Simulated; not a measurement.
# Dielectric response of CaF2 (111) films, part 4 of 4

Wanted: ε of fluorite CaF2 (111) by finite fields on slabs, and the band edges against the vacuum where run.

Plane-wave DFT, PBEsol, built-in PAW.

So far, gap on the k-mesh (eV): step 2 (relaxation, 6 atoms, units 2) 6.66; step 14 (relaxing in the field, 9 atoms, units 3, field -0.05 V/Å) 6.72; step 16 (relaxation, 15 atoms, units 5) 6.80; step 17 (single point, 15 atoms, units 5, field 0.05 V/Å) 6.52; step 18 (atoms held, 15 atoms, units 5, field -0.05 V/Å) 6.52.

**20. Relaxing in the field, 15 atoms, units 5, field 0.05 V/Å**

This step: plane-wave DFT, PBEsol, built-in PAW.

The same pair of relaxations in the field for this thickness.

Input file input.yaml:

```yaml
crystal:
  lattice:
    - [3.8608030283, -2.9e-09, 0.0]
    - [-1.9304015116, 3.3435535029, 0.0]
    - [0.0, 0.0, 32.185496114]
  atoms:
    - { symbol: F, position: [0.6666666667, 0.3333333333, 0.2830427227] }
    - { symbol: Ca, position: [0.3333333333, 0.6666666667, 0.3073278698] }
    - { symbol: F, position: [0.0, 0.0, 0.3313886751] }
    - { symbol: F, position: [0.3333333333, 0.6666666667, 0.3792612247] }
    - { symbol: Ca, position: [0.0, 0.0, 0.4034159611] }
    - { symbol: F, position: [0.6666666667, 0.3333333333, 0.4273693782] }
    - { symbol: F, position: [0.0, 0.0, 0.4760607102] }
    - { symbol: Ca, position: [0.6666666667, 0.3333333333, 0.4999999992] }
    - { symbol: F, position: [0.3333333333, 0.6666666667, 0.5239392897] }
    - { symbol: F, position: [0.6666666667, 0.3333333333, 0.5726306226] }
    - { symbol: Ca, position: [0.3333333333, 0.6666666667, 0.5965840377] }
    - { symbol: F, position: [0.0, 0.0, 0.6207387765] }
    - { symbol: F, position: [0.3333333333, 0.6666666667, 0.668611326] }
    - { symbol: Ca, position: [0.0, 0.0, 0.6926721295] }
    - { symbol: F, position: [0.6666666667, 0.3333333333, 0.7169572771] }
kpoints:
  mp_grid: { grid: [12, 12, 1] }
hamiltonian:
  xc: pbesol
scf:
  occupations: { method: fixed }
  convergence: { dr2_threshold: 1.0e-10 }
efield:
  axis: 3
  dipole_correction: true
  ramp_position: 0.97
  ramp_width: 0.06
  amplitude: 0.05
relax:
  f_tol: 0.0006
  max_steps: 70
output:
  write_potential: true
  write_density: true
  volumetric_format: npy
```

Command:

```bash
> dft run input.yaml --threads 4 --pin off --max-ram 8192MiB --backend cpu --events-out ev --progress --plain --runs-dir out
```

Numbers of over 12 decimals in the logs are rounded to 6 here.

Output:

```text
[...]
Crystal: 15 atoms, lattice volume = 415.476 Å³
Basis set: ecut = 420 eV, 8195 PW (Γ), exchange–correlation on 54×54×432 points (8 copies of the dense FFT grid, shifted against one another)
Bands: 75, of which v1, the nominal top of the filled ones, is band 60 counted from 1 (59 counted from 0)
Symmetry: 6 space group operations
k-points: 19 of 144 (time reversal used)
[...]
- { symbol: Ca, position: [0.666667, 0.333333, 0.500078] }
    - { symbol: F, position: [0.333333, 0.666667, 0.523915] }
    - { symbol: F, position: [0.666667, 0.333333, 0.572607] }
    - { symbol: Ca, position: [0.333333, 0.666667, 0.596663] }
    - { symbol: F, position: [0, 0, 0.620721] }
    - { symbol: F, position: [0.333333, 0.666667, 0.668589] }
    - { symbol: Ca, position: [1.1909517714779307e-19, 0, 0.692749] }
    - { symbol: F, position: [0.666667, 0.333333, 0.716858] }
[key lines of the parts left out:]
SCF converged after 5 iterations
Free energy (F): -17003.722517 eV
Fermi energy:    -2.456670 eV
Dipole field:    D = 0.022084 V/Å  (p = 0.050706 e·Å, saw-weighted, corrected)
```

The job ended after 62 s (4 threads of Arm Neoverse V1, shared host; peak memory 1.1 GiB; 4 min of CPU time).

The relaxation took 4 steps and lowered the energy by 4.6e-4 eV; the largest force on the free atoms ends at 1.5e-4 eV/Å.

The dipole is 0.0507 e·Å, and the gap on the mesh 6.723 eV.

**21. Field on, atoms free, 15 atoms, units 5, field -0.05 V/Å**

The opposite sign, again from the field-free geometry; the difference of the two cancels what relaxes without a field.

input.yaml: that of step 20 with these lines changed.

```diff
@@ -33,3 +33,3 @@
   ramp_width: 0.06
-  amplitude: 0.05
+  amplitude: -0.05
 relax:
```

Output:

```text
[...]
Crystal: 15 atoms, lattice volume = 415.476 Å³
Basis set: ecut = 420 eV, 8195 PW (Γ), exchange–correlation on 54×54×432 points (8 copies of the dense FFT grid, shifted against one another)
Bands: 75, of which v1, the nominal top of the filled ones, is band 60 counted from 1 (59 counted from 0)
Symmetry: 6 space group operations
k-points: 19 of 144 (time reversal used)
[...]
- { symbol: Ca, position: [0.666667, 0.333333, 0.499922] }
    - { symbol: F, position: [0.333333, 0.666667, 0.523964] }
    - { symbol: F, position: [0.666667, 0.333333, 0.572656] }
    - { symbol: Ca, position: [0.333333, 0.666667, 0.596507] }
    - { symbol: F, position: [0, 0, 0.620759] }
    - { symbol: F, position: [0.333333, 0.666667, 0.668637] }
    - { symbol: Ca, position: [-1.1384169354692948e-19, 0, 0.692598] }
    - { symbol: F, position: [0.666667, 0.333333, 0.717060] }
[key lines of the parts left out:]
SCF converged after 5 iterations
Free energy (F): -17003.722517 eV
Fermi energy:    -2.456672 eV
Dipole field:    D = -0.022084 V/Å  (p = -0.050706 e·Å, saw-weighted, corrected)
```

Run time: 61 s. Hardware: 4 threads; peak memory 1.1 GiB.

The relaxation took 4 steps and lowered the energy by 4.6e-4 eV; the largest force on the free atoms ends at 1.5e-4 eV/Å.

The dipole is -0.0507 e·Å, and the gap on the mesh 6.723 eV.

**22. Response with the atoms relaxed, 15 atoms, units 5**

This step: plane-wave DFT, PBEsol, built-in PAW; response to a field along the normal, atoms relaxed.

Local field over the applied field, running mean. From the potentials at -0.05 and 0.05 V/Å; running mean over 3.152 Å, taken twice. Local field over applied field against z:

z (Å), local field over applied field and a bar:
```
        5      0.994 ##############################
        6      0.934 ############################
        7      0.843 #########################
        8      0.566 ################
        9      0.360 #########
       10      0.115 #
       11      0.113 
       12      0.102 
       13      0.126 #
       14      0.130 #
       15      0.128 #
       16      0.126 #
       17      0.129 #
       18      0.129 #
       19      0.129 #
       20      0.099 
       21      0.113 
       22      0.105 
       23      0.317 #######
       24      0.518 ##############
       25      0.794 #######################
       26      0.929 ############################
       27      0.989 ##############################
       28      0.999 ##############################
```

The induced dipole is that of a conductor 14.22 Å thick.

**23. Electronic ε from the series**

This step: plane-wave DFT, PBEsol, built-in PAW; permittivity from the thickness series, atoms held.

Each added layer adds t(1 − 1/ε) to the dipole term, so the slope against thickness gives ε without a choice of where the film ends.

This step gave:

```
slope                : 0.5692
intercept of the fit : 1.070 Å
ε of the interior    : 2.321
```

Table of equivalent conductor thickness by distance between the outer atoms:

| distance between the outer atoms (Å) | equivalent conductor thickness (Å) |
| --- | --- |
| 4.64 | 3.71 |
| 7.75 | 5.48 |
| 13.97 | 9.02 |

By hand, from the thinnest and the thickest film: slope = (9.019 − 3.712) / (13.966 − 4.640) = 0.569, so ε = 1/(1 − 0.569) = 2.32.

**24. Static ε from the series**

This step: plane-wave DFT, PBEsol, built-in PAW; permittivity from the thickness series, atoms relaxed.

The same fit for the relaxed films. The nearer its slope lies to 1, the more ε hangs on small errors.

Numbers from this step:

- slope: 0.8741
- intercept of the fit: 2.009 Å
- ε of the interior: 7.941

The equivalent conductor thickness by distance between the outer atoms:

| distance between the outer atoms (Å) | equivalent conductor thickness (Å) |
| --- | --- |
| 4.64 | 6.06 |
| 7.75 | 8.79 |
| 13.97 | 14.2 |

By hand, from the thinnest and the thickest film: slope = (14.216 − 6.064) / (13.966 − 4.640) = 0.874, so ε = 1/(1 − 0.874) = 7.94. One nm of such a film has the capacitance of 3.9/7.94 = 0.49 nm of SiO₂ (its equivalent oxide thickness).

**25. A changed input**

This step: plane-wave DFT, PBEsol, built-in PAW.

System of this step: CaF2 (111), 2 units. The cell holds 6 atoms: 4 F and 2 Ca. Its edges and angles: a = 3.861 Å, b = 3.861 Å, c = 22.728 Å, α = 90.0°, β = 90.0°, γ = 120.0°. It derives from CaF2 (fluorite CaF2). Vacuum lies along c.

A run with a changed input: it repeats the earlier run at 0.05 V/Å, 2 units with efield.dipole_correction from true to false and efield.amplitude from 0.05 to -0.05.

input.yaml, the sections that differ from step 21:

```yaml
crystal:
  lattice:
    - [3.8608030283, -2.9e-09, 0.0]
    - [-1.9304015116, 3.3435535029, 0.0]
    - [0.0, 0.0, 22.7284987047]
  atoms:
    - { symbol: F, position: [0.6666666667, 0.3333333333, 0.3979167276] }
    - { symbol: Ca, position: [0.3333333333, 0.6666666667, 0.4322845471] }
    - { symbol: F, position: [0.0, 0.0, 0.4666459191] }
    - { symbol: F, position: [0.3333333333, 0.6666666667, 0.5333540731] }
    - { symbol: Ca, position: [0.0, 0.0, 0.5677154581] }
    - { symbol: F, position: [0.6666666667, 0.3333333333, 0.602083275] }
efield:
  axis: 3
  dipole_correction: false
  ramp_position: 0.97
  ramp_width: 0.06
  amplitude: -0.05
# kpoints, hamiltonian, scf, output: as in step 21
# relax: removed
```

Output:

```text
[...]
Crystal: 6 atoms, lattice volume = 293.398 Å³
Basis set: ecut = 420 eV, 5787 PW (Γ)
Bands: 30, of which v1, the nominal top of the filled ones, is band 24 counted from 1 (23 counted from 0)
Symmetry: 6 space group operations
k-points: 19 of 144 (time reversal used)
[...]
SCF iter   1: F=—  HF=-6801.094210 eV  |F-HF|=—  |Δ(HF+E_count)|=         —  Δρ=7.02e-3  dr2=9.35e-2  ethr=1.77e-3  p=0.000 e·Å  V_vac-E_F(+/−)=7.09/8.12 eV  ⟨swp⟩=7.2  Hψ=2715  notcnv=0  defer=71
[...]
SCF iter  10: F=-6801.067868 eV  HF=-6801.067868 eV  |F-HF|=2.82e-11  |Δ(HF+E_count)|=  6.91e-11  Δρ=1.04e-7  dr2=1.80e-11  ethr=1.00e-12  p=-0.016 e·Å  V_vac-E_F(+/−)=7.46/8.47 eV  ⟨swp⟩=22.1  Hψ=3821  notcnv=0
SCF 1 converged in 10 iterations: F = -6801.067868 eV  dr2 = 1.80e-11
[...]
SCF converged after 10 iterations
Free energy (F): -6801.067868 eV
[...]
Internal energy: -6801.067868 eV  (E = F + TS)
E sigma→0 (E₀):  -6801.067868 eV
Fermi energy:    -4.845944 eV
Dipole field:    D = -0.009760 V/Å  (p = -0.015825 e·Å, saw-weighted)
Work function:   not extracted (applied field tilts the vacuum); planar V_es + V_field profile in the machine report
[...]
--- Band table (eV; the first three rows and the last of 19) ---
  k-point 0: bands = [... 20 lower, -5.2559, -5.1737, -5.0453, -5.0453, 1.7703, 2.2351, 3.0137, 3.7730, ... 2 higher]
  k-point 1: bands = [... 20 lower, -5.2602, -5.1414, -5.0500, -5.0497, 1.8882, 2.3271, 3.1104, 3.8181, ... 2 higher]
  k-point 2: bands = [... 20 lower, -5.2258, -5.1001, -5.0696, -5.0197, 2.2102, 2.5929, 3.3960, 3.7810, ... 2 higher]
  k-point 18: bands = [... 20 lower, -5.1426, -5.0912, -5.0831, -4.8713, 3.5466, 3.8663, 3.9456, 4.2776, ... 2 higher]
```

Elapsed: 5.7 s, on 4 threads; peak memory 0.58 GiB; 22 s of CPU time.

| quantity | this run | earlier run | difference |
| --- | --- | --- | --- |
| dipole along the normal (e·Å) | -0.01582 | 0.01324 | -0.029 |
| gap on the k-mesh (eV) | 6.616 | 6.630 | -0.013 |

The applied field differs between the two, so the dipoles differ in any case.

With the dipole correction off, the periodic images add a field of their own to the typed one.

Besides the dipole, what moves beyond 0.01 in its unit (for the dipole 0.5 % and 5e-5 e·Å): gap on the k-mesh (-0.0133 eV).

These numbers are not those of the isolated slab.

**26. The same run with other settings**

Another changed input: it repeats the earlier run at 0.05 V/Å, 2 units with efield.dipole_correction from true to false.

input.yaml: that of step 25 with these lines changed.

```diff
@@ -24,3 +24,3 @@
   ramp_width: 0.06
-  amplitude: -0.05
+  amplitude: 0.05
 output:
```

Output:

```text
[...]
Crystal: 6 atoms, lattice volume = 293.398 Å³
Basis set: ecut = 420 eV, 5787 PW (Γ)
Bands: 30, of which v1, the nominal top of the filled ones, is band 24 counted from 1 (23 counted from 0)
Symmetry: 6 space group operations
k-points: 19 of 144 (time reversal used)
[...]
SCF iter   1: F=—  HF=-6801.093788 eV  |F-HF|=—  |Δ(HF+E_count)|=         —  Δρ=6.94e-3  dr2=9.15e-2  ethr=1.77e-3  p=-0.000 e·Å  V_vac-E_F(+/−)=8.11/7.09 eV  ⟨swp⟩=7.1  Hψ=2689  notcnv=0  defer=71
[...]
SCF iter  10: F=-6801.067868 eV  HF=-6801.067868 eV  |F-HF|=3.27e-11  |Δ(HF+E_count)|=  8.73e-11  Δρ=1.13e-7  dr2=2.08e-11  ethr=1.00e-12  p=0.016 e·Å  V_vac-E_F(+/−)=8.46/7.46 eV  ⟨swp⟩=27.7  Hψ=4123  notcnv=0
SCF 1 converged in 10 iterations: F = -6801.067868 eV  dr2 = 2.08e-11
[...]
SCF converged after 10 iterations
Free energy (F): -6801.067868 eV
[...]
Internal energy: -6801.067868 eV  (E = F + TS)
E sigma→0 (E₀):  -6801.067868 eV
Fermi energy:    -4.845945 eV
Dipole field:    D = 0.009760 V/Å  (p = 0.015825 e·Å, saw-weighted)
Work function:   not extracted (applied field tilts the vacuum); planar V_es + V_field profile in the machine report
[...]
--- Band table (eV; the first three rows and the last of 19) ---
  k-point 0: bands = [... 20 lower, -5.2559, -5.1737, -5.0453, -5.0453, 1.7703, 2.2351, 3.0137, 3.7730, ... 2 higher]
  k-point 1: bands = [... 20 lower, -5.2602, -5.1414, -5.0500, -5.0497, 1.8882, 2.3271, 3.1104, 3.8181, ... 2 higher]
  k-point 2: bands = [... 20 lower, -5.2258, -5.1001, -5.0696, -5.0197, 2.2102, 2.5929, 3.3960, 3.7810, ... 2 higher]
  k-point 18: bands = [... 20 lower, -5.1426, -5.0912, -5.0831, -4.8713, 3.5466, 3.8663, 3.9456, 4.2776, ... 2 higher]
```

The job ended after 6 s (4 threads; peak memory 0.58 GiB; 23 s of CPU time).

| quantity | this run | earlier run | difference |
| --- | --- | --- | --- |
| dipole along the normal (e·Å) | 0.01583 | 0.01324 | 0.0026 |
| gap on the k-mesh (eV) | 6.616 | 6.630 | -0.013 |

With the dipole correction off, the periodic images add a field of their own to the typed one.

What moves beyond 0.01 in its unit (for the dipole 0.5 % and 5e-5 e·Å): dipole along the normal (+0.00258 e·Å) and gap on the k-mesh (-0.0133 eV).

These numbers are not those of the isolated slab.

**27. Results**

```
electronic ε from the thickness series : 2.32
static ε from the thickness series     : 7.94
local electronic ε, middle of 5 units  : 2.32
```

**Reading.** The films give an electronic ε of 2.32 and a static ε of 7.94. The slope of the series and the field inside the thickest film give 2.32 and 2.32, in agreement. Ions raise ε from 2.32 to 7.94. The in-plane lattice constants are held at typed bulk values. Semilocal functionals tend to overestimate the electronic ε a little.

[Logs are printed without paths, hosts, clocks, repeated set-up lines and the standing remarks that a program may print on its own settings, such as how far it seeks lower states.]

[Hosts, paths, dates, database ids (printed as entryN), source tags and the programs' standing remarks are cut or masked in the printed files.]

[Maps of the electrostatic potential energy from the program leave out the sawtooth potential of an applied field or a dipole correction, so their vacuum need not be flat; planar profiles and work functions include it.]
